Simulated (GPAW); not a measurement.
## Ballistic transport through a Ga chain with a Ti atom bridging one bond, from relaxation to T(E)

How well does a Ga chain with a Ti atom bridging one bond conduct once its atoms have relaxed, and how much do cheaper levels lose?

Main program and level: GPAW 26.7.0; GPAW LCAO, PAW setups; relaxation of the junction within the symmetry of its start, lead ends held, in the first sound run; inputs show where later runs differ.

**1. The structure**

The cell holds 13 atoms: 12 Ga and 1 Ti. Its edges and angles: a = 9.000 Å, b = 9.000 Å, c = 30.800 Å, α = 90.0°, β = 90.0°, γ = 90.0°. Regions: left lead, 6 atoms (6 Ga); channel, 1 atom (1 Ti); right lead, 6 atoms (6 Ga). Vacuum lies along a and b. The structure is stacked along c, and the current runs across the ab planes.

**2. Relaxing the atoms**

Transmission follows bond lengths closely, so the atoms between the held lead ends are relaxed first, within whatever symmetry the start has.

The input, run.py:

```python
import json
from ase import Atoms
from ase.constraints import FixAtoms
from ase.optimize import BFGS
from gpaw import GPAW, FermiDirac

device = Atoms(
    ['Ga', 'Ga', 'Ga', 'Ga', 'Ga', 'Ga', 'Ti', 'Ga', 'Ga', 'Ga', 'Ga', 'Ga', 'Ga'],
    positions=[
        [4.50000, 4.50000, 1.27500],
        [4.50000, 4.50000, 3.82500],
        [4.50000, 4.50000, 6.37500],
        [4.50000, 4.50000, 8.92500],
        [4.50000, 4.50000, 11.47500],
        [4.50000, 4.50000, 14.02500],
        [6.46793, 4.50000, 15.40000],
        [4.50000, 4.50000, 16.77500],
        [4.50000, 4.50000, 19.32500],
        [4.50000, 4.50000, 21.87500],
        [4.50000, 4.50000, 24.42500],
        [4.50000, 4.50000, 26.97500],
        [4.50000, 4.50000, 29.52500]],
    cell=[[9.0, 0.0, 0.0], [0.0, 9.0, 0.0], [0.0, 0.0, 30.8]],
    pbc=True)

device.set_constraint(FixAtoms([0, 1, 2, 3, 4, 8, 9, 10, 11, 12]))
device.calc = GPAW(mode='lcao', basis='dzp', xc='PBE', h=0.18,
                   kpts={'size': (1, 1, 3), 'gamma': True},
                   symmetry={'tolerance': 1e-3, 'extra_ids': [1, 1, 1, 1, 1, 0, 0, 0, 1, 1, 1, 1, 1]},
                   occupations=FermiDirac(0.1), maxiter=250,
                   mixer=dict(beta=0.1, nmaxold=8, weight=100.0),
                   convergence=dict(density=0.0001), txt='relax.txt')
path = []
opt = BFGS(device, maxstep=0.15)
opt.attach(lambda: path.append((device.get_potential_energy(), device.positions.tolist(), device.get_forces().tolist())))
relaxed = bool(opt.run(fmax=0.05, steps=50))
json.dump(dict(relaxed=relaxed, path=path, positions=device.positions.tolist(), moments=device.get_magnetic_moments().tolist(),
               forces=device.get_forces(apply_constraint=False).tolist()), open('result.json', 'w'))
```

Launch:

```console
> OMP_NUM_THREADS=1 OPENBLAS_NUM_THREADS=1 python run.py
```

The log of the run:

```text
Step          Energy          fmax
BFGS:    0      -21.636533        0.907545
BFGS:    1      -21.653922        0.649046
BFGS:    2      -21.671501        0.110705
BFGS:    3      -21.671837        0.058348
BFGS:    4      -21.672026        0.063491
BFGS:    5      -21.672435        0.079190
BFGS:    6      -21.672805        0.070465
BFGS:    7      -21.673239        0.045869
```

It took 6.1 min on 1 thread of Arm Neoverse V1, shared host; peak memory 1.4 GiB.

Step by step:

| step | energy less that of the first step (eV) | largest force (eV/Å) |
| --- | --- | --- |
| 1 | 0.0000 | 0.9075 |
| 2 | -0.0158 | 0.6490 |
| 3 | -0.0293 | 0.1107 |
| 4 | -0.0290 | 0.0583 |
| 5 | -0.0287 | 0.0635 |
| 6 | -0.0278 | 0.0792 |
| 7 | -0.0275 | 0.0705 |
| 8 | -0.0269 | 0.0459 |

The atoms that moved most (Å):

| atom | dx | dy | dz | length |
| --- | --- | --- | --- | --- |
| Ti7 | 0.072 | 0.000 | 0.000 | 0.072 |
| Ga6 | -0.017 | 0.000 | -0.002 | 0.017 |
| Ga8 | -0.017 | 0.000 | 0.002 | 0.017 |

The relaxation lowered the energy of the cell by 0.0269 eV (energies extrapolated to zero smearing; the optimiser's log prints free energies). The largest force left on a free atom is 0.046 eV/Å.

**3. Double-zeta polarised basis**

The script solves lead and junction separately, takes H and S in the orbital basis, and joins semi-infinite leads through their self-energies; the dzp basis is the working standard.

This step: GPAW LCAO, PAW setups; Landauer transmission from Green's functions with principal layers (ASE), zero bias (GPAW 26.7.0).

The input, run.py:

```python
import json
import numpy as np
from ase import Atoms
from ase.transport.calculators import TransportCalculator
from gpaw import GPAW, FermiDirac
from gpaw.lcao.tools import get_lcao_hamiltonian
from scipy.linalg import eigh

# The junction with lead layers at both ends, along the third cell vector
device = Atoms(
    ['Ga', 'Ga', 'Ga', 'Ga', 'Ga', 'Ga', 'Ti', 'Ga', 'Ga', 'Ga', 'Ga', 'Ga', 'Ga'],
    positions=[
        [4.50000, 4.50000, 1.27500],
        [4.50000, 4.50000, 3.82500],
        [4.50000, 4.50000, 6.37500],
        [4.50000, 4.50000, 8.92500],
        [4.50000, 4.50000, 11.47500],
        [4.48288, 4.50000, 14.02342],
        [6.54021, 4.50000, 15.40000],
        [4.48288, 4.50000, 16.77658],
        [4.50000, 4.50000, 19.32500],
        [4.50000, 4.50000, 21.87500],
        [4.50000, 4.50000, 24.42500],
        [4.50000, 4.50000, 26.97500],
        [4.50000, 4.50000, 29.52500]],
    cell=[[9.0, 0.0, 0.0], [0.0, 9.0, 0.0], [0.0, 0.0, 30.8]],
    pbc=True)

# One principal layer of the lead: the first 3 atoms of the device
lead = Atoms(
    ['Ga', 'Ga', 'Ga'],
    positions=[
        [4.50000, 4.50000, 1.27500],
        [4.50000, 4.50000, 3.82500],
        [4.50000, 4.50000, 6.37500]],
    cell=[[9.0, 0.0, 0.0], [0.0, 9.0, 0.0], [0.0, 0.0, 7.65]],
    pbc=True)

settings = dict(mode='lcao', basis='dzp', xc='PBE', h=0.2,
                occupations=FermiDirac(0.1), maxiter=250,
                mixer=dict(beta=0.1, nmaxold=8, weight=100.0),
                convergence=dict(density=0.0001))
energies = np.arange(-2, 2 + 1e-9, 0.025)
eta = 0.0001
n1, n2 = 1, 1
# k and -k transmit alike, so half of the mesh across the current serves
mesh = [(i, j) for i in range(n1) for j in range(n2) if (i, j) <= (-i % n1, -j % n2)]
weights = np.array([1 if (i, j) == (-i % n1, -j % n2) else 2 for i, j in mesh]) / (n1 * n2)

# [... helper functions left out ...]
fermi_lead = ground_state(lead, (1, 1, 15), 'lead.txt')
fermi_device = ground_state(device, (1, 1, 3), 'device.txt')
# [... loop over the mesh left out, but for ...]
        # Shift the lead onto the potential of the device's first layer
        shift = ((H[:, 0, 0] - H0[:, 0, 0]) / S0[0, 0]).real.mean()
# [...]
kT = 8.617333e-5 * 300
bias = [0.1, 0.2, 0.5, 1.0, 1.5, 2.0]
# [... integrals and printing left out ...]
```

The log of the run:

```text
basis functions: device 185, principal layer 39
Fermi level: lead -2.8498 eV, device -2.6791 eV; lead shifted by -0.0138 eV
largest coupling past the next layer 6.03e-05 eV, largest misfit of the first layer 0.041 eV
  E-E_F (eV)   T (one spin)  [channel counts left out]
    -2.000    9.0685e-01
    -1.975    9.0483e-01
    -1.950    9.0267e-01
    -1.925    9.0035e-01
    -1.900    8.9784e-01
    -1.875    8.9512e-01
    -1.850    8.9215e-01
    -1.825    8.8886e-01
    -1.800    8.8520e-01
    -1.775    8.8106e-01
    -1.750    8.7632e-01
    -1.725    8.7078e-01
    -1.700    8.6414e-01
    -1.675    8.5596e-01
    -1.650    8.4544e-01
    -1.625    8.3118e-01
[...]
1.825    2.2345e+00
     1.850    2.2707e+00
     1.875    2.3025e+00
     1.900    2.3300e+00
     1.925    2.3536e+00
     1.950    2.3736e+00
     1.975    2.3904e+00
     2.000    2.4043e+00
conductance at 300 K: 1.9227 G0 a cell; thermopower 1.521 uV/K
current from the zero-bias T(E) at 0.1 V: 14.806 uA
current from the zero-bias T(E) at 0.2 V: 29.018 uA
current from the zero-bias T(E) at 0.5 V: 60.37 uA
current from the zero-bias T(E) at 1.0 V: 86.347 uA
current from the zero-bias T(E) at 1.5 V: 118.56 uA
current from the zero-bias T(E) at 2.0 V: 166.43 uA
```

It took 61 s on 1 thread; peak memory 1.1 GiB.

Numbers from this step:

```yaml
conductance: 1.923 G₀
thermopower: 1.521 μV/K
largest_coupling_past_the_next_principal_layer: 6.03e-5 eV
largest_misfit_of_the_first_principal_layer: 0.04122 eV
shift_that_aligns_the_lead: -0.01377 eV
basis_functions_of_the_junction: 185
basis_functions_of_a_principal_layer: 39
transmission_at_the_fermi_level_one_spin: 1.952
```

One spin. Transmission, zone mean against energy, zero at the Fermi level:

energy (eV), transmission, zone mean and a bar:
```
   -2.000       0.91 ###########
   -1.900       0.90 ###########
   -1.800       0.89 ##########
   -1.700       0.86 ##########
   -1.600       0.81 #########
   -1.500       0.00 
   -1.425       0.99 ############
   -1.400       0.97 ###########
   -1.300       0.92 ###########
   -1.200       0.90 ##########
   -1.100       0.88 ##########
   -1.000       0.86 ##########
   -0.900       0.85 ##########
   -0.825       0.80 #########
   -0.800       0.79 #########
   -0.700       0.76 #########
   -0.600       0.71 ########
   -0.500       0.64 #######
   -0.400       0.52 ######
   -0.300       0.29 ###
   -0.200       1.22 ##############
   -0.100       1.87 ######################
   -0.025       1.95 #######################
    0.000       1.95 #######################
    0.100       1.77 #####################
    0.200       1.23 ##############
    0.300       0.87 ##########
    0.400       0.77 #########
    0.500       0.75 #########
    0.600       0.85 ##########
    0.700       1.09 #############
    0.800       1.44 #################
    0.900       1.84 ######################
    1.000       2.21 ##########################
    1.100       2.46 #############################
    1.200       2.56 ##############################
    1.225       2.56 ##############################
    1.300       2.53 ##############################
    1.400       2.36 ############################
    1.500       2.10 #########################
    1.600       1.91 ######################
    1.700       2.00 #######################
    1.800       2.19 ##########################
    1.900       2.33 ###########################
    2.000       2.40 ############################
```

Not self-consistent under bias; the bias window is split evenly. Current through one cell, from the zero-bias transmission against bias:

| bias (V) | current through one cell, from the zero-bias transmission (μA) |
| --- | --- |
| 0.100 | 14.8 |
| 0.200 | 29.0 |
| 0.500 | 60.4 |
| 1.000 | 86.3 |
| 1.500 | 119 |
| 2.000 | 166 |

Table of transmission of the three most open eigenchannels by energy, zero at the Fermi level:

| energy (eV) | channel 1 | channel 2 | channel 3 |
| --- | --- | --- | --- |
| -2.000 | 0.907 | 1.5e-12 | 0 |
| -1.900 | 0.898 | 1.5e-12 | 0 |
| -1.800 | 0.885 | 1.5e-12 | 0 |
| -1.700 | 0.864 | 1.4e-12 | 0 |
| -1.600 | 0.810 | 1.4e-12 | 0 |
| -1.500 | 6.8e-6 | 1.4e-12 | 0 |
| -1.400 | 0.968 | 1.3e-12 | 0 |
| -1.300 | 0.921 | 1.3e-12 | 0 |
| -1.200 | 0.896 | 1.3e-12 | 0 |
| -1.100 | 0.876 | 1.2e-12 | 0 |
| -1.000 | 0.857 | 1.2e-12 | 0 |
| -0.900 | 0.850 | 1.0e-12 | 0 |
| -0.800 | 0.793 | 1.2e-12 | 0 |
| -0.700 | 0.760 | 1.2e-12 | 0 |
| -0.600 | 0.710 | 1.1e-12 | 0 |
| -0.500 | 0.635 | 1.1e-12 | 0 |
| -0.400 | 0.516 | 8.4e-12 | 7.8e-12 |
| -0.300 | 0.289 | 8.4e-9 | 3.3e-9 |
| -0.200 | 0.484 | 0.464 | 0.274 |
| -0.100 | 0.898 | 0.691 | 0.283 |
| 0.000 | 0.993 | 0.706 | 0.253 |
| 0.100 | 0.883 | 0.677 | 0.207 |
| 0.200 | 0.636 | 0.423 | 0.167 |
| 0.300 | 0.550 | 0.178 | 0.145 |
| 0.400 | 0.610 | 0.0976 | 0.0659 |
| 0.500 | 0.545 | 0.152 | 0.0531 |
| 0.600 | 0.510 | 0.267 | 0.0728 |
| 0.700 | 0.505 | 0.454 | 0.134 |
| 0.800 | 0.651 | 0.526 | 0.264 |
| 0.900 | 0.795 | 0.564 | 0.478 |
| 1.000 | 0.881 | 0.721 | 0.603 |
| 1.100 | 0.929 | 0.899 | 0.630 |
| 1.200 | 0.980 | 0.953 | 0.624 |
| 1.300 | 0.998 | 0.964 | 0.562 |
| 1.400 | 0.990 | 0.966 | 0.408 |
| 1.500 | 0.974 | 0.963 | 0.160 |
| 1.600 | 0.957 | 0.955 | 5.0e-4 |
| 1.700 | 0.946 | 0.940 | 0.119 |
| 1.800 | 0.936 | 0.925 | 0.333 |
| 1.900 | 0.927 | 0.911 | 0.492 |
| 2.000 | 0.921 | 0.897 | 0.586 |

Couplings past the next layer reach 6.0e-5 eV, small enough to drop; the matrix elements of the cell's first layer differ from the bulk lead's by up to 0.041 eV. That layer keeps its own values in the calculation, and only beyond it is the lead taken as perfect. The Fermi levels of lead and junction count from different zeros of potential, one for each periodic cell; with both set to zero, the small remaining shift is what aligns them. By hand: G = 1.923 × 77.48 μS = 149 μS, a resistance of 6.71 kΩ; at 0.1 V a linear junction would pass 14.9 μA, and the integral over the bias window gives 14.8 μA. Mott's formula, S = -(π²/3)(k_B²T/e) d ln T/dE, has the prefactor 7.33 μV/K·eV at 300 K; T = 1.952 at -0.025 eV and 1.939 at 0.025 eV give a slope of -0.134 per eV and S = 0.981 μV/K, beside 1.52 μV/K from the thermal integral, which interpolates the same grid.

**4. GPAW, szp: basis = "szp(dzp)"**

The second zeta is dropped, the polarisation orbitals stay.

run.py, as its differences from that of step 3:

```diff
@@ -38,3 +38,3 @@
 
-settings = dict(mode='lcao', basis='dzp', xc='PBE', h=0.2,
+settings = dict(mode='lcao', basis='szp(dzp)', xc='PBE', h=0.2,
                 occupations=FermiDirac(0.1), maxiter=250,
```

The log of the run:

```text
basis functions: device 124, principal layer 27
Fermi level: lead -3.1746 eV, device -2.9700 eV; lead shifted by -0.0166 eV
largest coupling past the next layer 5.81e-05 eV, largest misfit of the first layer 0.043 eV
  E-E_F (eV)   T (one spin)  channels
    -2.000    8.5469e-01    1.0000
    -1.975    8.4602e-01    1.0000
    -1.950    8.3590e-01    1.0000
    -1.925    8.2393e-01    1.0000
    -1.900    8.0950e-01    1.0000
    -1.875    7.9172e-01    1.0000
    -1.850    7.6922e-01    1.0000
    -1.825    7.3972e-01    1.0000
    -1.800    6.9924e-01    1.0000
    -1.775    6.4002e-01    1.0000
    -1.750    5.4479e-01    1.0000
    -1.725    3.6558e-01    1.0000
    -1.700    1.1151e-05    0.0000
    -1.675    5.7734e-07    0.0000
    -1.650    2.5466e-07    0.0000
    -1.625    1.7503e-07    0.0000
[...]
1.825    1.8576e+00    3.0000
     1.850    1.8552e+00    3.0000
     1.875    1.8643e+00    3.0000
     1.900    1.8830e+00    3.0000
     1.925    1.9089e+00    3.0000
     1.950    1.9396e+00    3.0000
     1.975    1.9729e+00    3.0000
     2.000    2.0071e+00    3.0000
conductance at 300 K: 1.9273 G0 a cell; thermopower 1.384 uV/K
current from the zero-bias T(E) at 0.1 V: 14.847 uA
current from the zero-bias T(E) at 0.2 V: 29.12 uA
current from the zero-bias T(E) at 0.5 V: 60.124 uA
current from the zero-bias T(E) at 1.0 V: 86.933 uA
current from the zero-bias T(E) at 1.5 V: 117.98 uA
current from the zero-bias T(E) at 2.0 V: 164.65 uA
```

The job ended after 61 s (1 thread; peak memory 1 GiB).

This step gave:

| Property | Result |
| --- | --- |
| conductance | 1.927 G₀ |
| largest coupling past the next principal layer | 5.81e-5 eV |
| largest misfit of the first principal layer | 0.04329 eV |
| shift that aligns the lead | -0.01658 eV |
| basis functions of the junction | 124 |
| basis functions of a principal layer | 27 |
| transmission at the Fermi level (one spin) | 1.954 |
| open channels of the lead at the Fermi level (one spin) | 3 |

One spin. Table of transmission, zone mean by energy, zero at the Fermi level:

| energy (eV) | transmission, zone mean |
| --- | --- |
| -2.000 | 0.855 |
| -1.900 | 0.810 |
| -1.800 | 0.699 |
| -1.700 | 1.1e-5 |
| -1.600 | 1.5e-7 |
| -1.500 | 6.6e-7 |
| -1.400 | 0.994 |
| -1.375 | 0.999 |
| -1.300 | 0.986 |
| -1.200 | 0.964 |
| -1.100 | 0.942 |
| -1.000 | 0.921 |
| -0.900 | 0.899 |
| -0.800 | 0.861 |
| -0.700 | 0.825 |
| -0.600 | 0.771 |
| -0.500 | 0.691 |
| -0.400 | 0.562 |
| -0.300 | 0.319 |
| -0.200 | 1.11 |
| -0.100 | 1.88 |
| -0.025 | 1.96 |
| 0.000 | 1.95 |
| 0.100 | 1.78 |
| 0.200 | 1.27 |
| 0.300 | 0.906 |
| 0.375 | 1.17 |
| 0.400 | 0.734 |
| 0.500 | 0.696 |
| 0.600 | 0.745 |
| 0.700 | 0.923 |
| 0.800 | 1.23 |
| 0.900 | 1.61 |
| 1.000 | 2.02 |
| 1.100 | 2.35 |
| 1.200 | 2.54 |
| 1.300 | 2.61 |
| 1.325 | 2.61 |
| 1.400 | 2.58 |
| 1.500 | 2.48 |
| 1.600 | 2.29 |
| 1.700 | 2.05 |
| 1.800 | 1.87 |
| 1.900 | 1.88 |
| 2.000 | 2.01 |

Crossings of the lead's bands, unfolded to its shortest repeat. Open channels, zone mean against energy, zero at the Fermi level:

| energy (eV) | open channels, zone mean |
| --- | --- |
| -2.000 | 1 |
| -1.900 | 1 |
| -1.800 | 1 |
| -1.700 | 0 |
| -1.600 | 0 |
| -1.500 | 0 |
| -1.400 | 1 |
| -1.300 | 1 |
| -1.200 | 1 |
| -1.100 | 1 |
| -1.000 | 1 |
| -0.900 | 1 |
| -0.800 | 1 |
| -0.700 | 1 |
| -0.600 | 1 |
| -0.500 | 1 |
| -0.400 | 1 |
| -0.300 | 1 |
| -0.200 | 3 |
| -0.100 | 3 |
| 0.000 | 3 |
| 0.100 | 3 |
| 0.200 | 3 |
| 0.300 | 3 |
| 0.400 | 3 |
| 0.500 | 3 |
| 0.600 | 3 |
| 0.700 | 3 |
| 0.800 | 3 |
| 0.900 | 3 |
| 1.000 | 3 |
| 1.100 | 3 |
| 1.200 | 3 |
| 1.300 | 3 |
| 1.400 | 3 |
| 1.500 | 3 |
| 1.600 | 3 |
| 1.700 | 3 |
| 1.800 | 3 |
| 1.900 | 3 |
| 2.000 | 3 |

Not self-consistent under bias; the bias window is split evenly. Current through one cell, from the zero-bias transmission against bias:

| bias (V) | current through one cell, from the zero-bias transmission (μA) |
| --- | --- |
| 0.100 | 14.8 |
| 0.200 | 29.1 |
| 0.500 | 60.1 |
| 1.000 | 86.9 |
| 1.500 | 118 |
| 2.000 | 165 |

Table of transmission of the three most open eigenchannels by energy, zero at the Fermi level:

| energy (eV) | channel 1 | channel 2 | channel 3 |
| --- | --- | --- | --- |
| -2.000 | 0.855 | 0 | 0 |
| -1.800 | 0.699 | 0 | 0 |
| -1.600 | 1.5e-7 | 0 | 0 |
| -1.400 | 0.994 | 0 | 0 |
| -1.200 | 0.964 | 0 | 0 |
| -1.000 | 0.921 | 0 | 0 |
| -0.800 | 0.861 | 0 | 0 |
| -0.600 | 0.771 | 0 | 0 |
| -0.400 | 0.562 | 3.5e-12 | 3.4e-12 |
| -0.200 | 0.467 | 0.394 | 0.249 |
| 0.000 | 0.992 | 0.717 | 0.245 |
| 0.200 | 0.651 | 0.463 | 0.153 |
| 0.400 | 0.626 | 0.0690 | 0.0393 |
| 0.600 | 0.509 | 0.181 | 0.0556 |
| 0.800 | 0.526 | 0.513 | 0.190 |
| 1.000 | 0.813 | 0.604 | 0.599 |
| 1.200 | 0.946 | 0.921 | 0.674 |
| 1.400 | 0.998 | 0.948 | 0.639 |
| 1.600 | 0.972 | 0.943 | 0.375 |
| 1.800 | 0.940 | 0.924 | 0.00886 |
| 2.000 | 0.910 | 0.906 | 0.191 |

The conductance, 1.93 G₀, lies 0.2 % above that of the dzp run.

**5. Minimal basis**

The minimal basis is the cheapest rung: no second zeta and no polarisation.

run.py, as its differences from that of step 4:

```diff
@@ -38,3 +38,3 @@
 
-settings = dict(mode='lcao', basis='szp(dzp)', xc='PBE', h=0.2,
+settings = dict(mode='lcao', basis='sz(dzp)', xc='PBE', h=0.2,
                 occupations=FermiDirac(0.1), maxiter=250,
```

The log of the run:

```text
basis functions: device 61, principal layer 12
Fermi level: lead -3.2329 eV, device -3.0305 eV; lead shifted by -0.0211 eV
largest coupling past the next layer 5.75e-05 eV, largest misfit of the first layer 0.040 eV
  E-E_F (eV)   T (one spin)  channels
    -2.000    8.2162e-01    1.0000
    -1.975    8.0901e-01    1.0000
    -1.950    7.9383e-01    1.0000
[...]
1.975    1.9309e+00    3.0000
     2.000    1.9617e+00    3.0000
conductance at 300 K: 1.9122 G0 a cell; thermopower 1.412 uV/K
current from the zero-bias T(E) at 0.1 V: 14.733 uA
current from the zero-bias T(E) at 0.2 V: 28.902 uA
current from the zero-bias T(E) at 0.5 V: 59.636 uA
current from the zero-bias T(E) at 1.0 V: 85.461 uA
current from the zero-bias T(E) at 1.5 V: 114.19 uA
current from the zero-bias T(E) at 2.0 V: 157.99 uA
```

The job ended after 38 s (1 thread; peak memory 0.95 GiB).

Numbers from this step:

* conductance: 1.912 G₀
* largest coupling past the next principal layer: 5.75e-5 eV
* largest misfit of the first principal layer: 0.04000 eV
* shift that aligns the lead: -0.02107 eV
* basis functions of the junction: 61
* basis functions of a principal layer: 12
* transmission at the Fermi level (one spin): 1.938

The conductance, 1.91 G₀, lies 0.5 % below that of the dzp run.

**6. LDA in the dzp basis: xc = "LDA"**

Back in the dzp basis, the functional changes from PBE to LDA, to set the spread between functionals beside that between bases.

run.py, as its differences from that of step 5:

```diff
@@ -38,3 +38,3 @@
 
-settings = dict(mode='lcao', basis='sz(dzp)', xc='PBE', h=0.2,
+settings = dict(mode='lcao', basis='dzp', xc='LDA', h=0.2,
                 occupations=FermiDirac(0.1), maxiter=250,
```

The log of the run:

```text
basis functions: device 185, principal layer 39
Fermi level: lead -3.0783 eV, device -2.9179 eV; lead shifted by -0.0176 eV
largest coupling past the next layer 5.91e-05 eV, largest misfit of the first layer 0.042 eV
  E-E_F (eV)   T (one spin)  [channel counts left out]
    -2.000    8.7457e-01
    -1.975    8.6942e-01
    -1.950    8.6362e-01
[...]
1.975    2.3299e+00
     2.000    2.3547e+00
conductance at 300 K: 1.9434 G0 a cell; thermopower 1.044 uV/K
current from the zero-bias T(E) at 0.1 V: 14.967 uA
current from the zero-bias T(E) at 0.2 V: 29.332 uA
current from the zero-bias T(E) at 0.5 V: 60.506 uA
current from the zero-bias T(E) at 1.0 V: 87.688 uA
current from the zero-bias T(E) at 1.5 V: 120.54 uA
current from the zero-bias T(E) at 2.0 V: 168.3 uA
```

It took 54 s on 1 thread; peak memory 1.1 GiB.

This step gave:

- conductance: 1.943 G₀
- largest coupling past the next principal layer: 5.91e-5 eV
- largest misfit of the first principal layer: 0.04185 eV
- shift that aligns the lead: -0.01760 eV
- basis functions of the junction: 185
- basis functions of a principal layer: 39
- transmission at the Fermi level (one spin): 1.971

The conductance, 1.94 G₀, lies 1.1 % above that of the dzp run.

(Part 1 of 2 ends here.)

[Logs are printed without paths, hosts, clocks, repeated set-up lines and the standing remarks that a program may print on its own settings, such as how far it seeks lower states.]

[Hosts, paths, dates, database ids (printed as entryN), source tags and the programs' standing remarks are cut or masked in the printed files.]
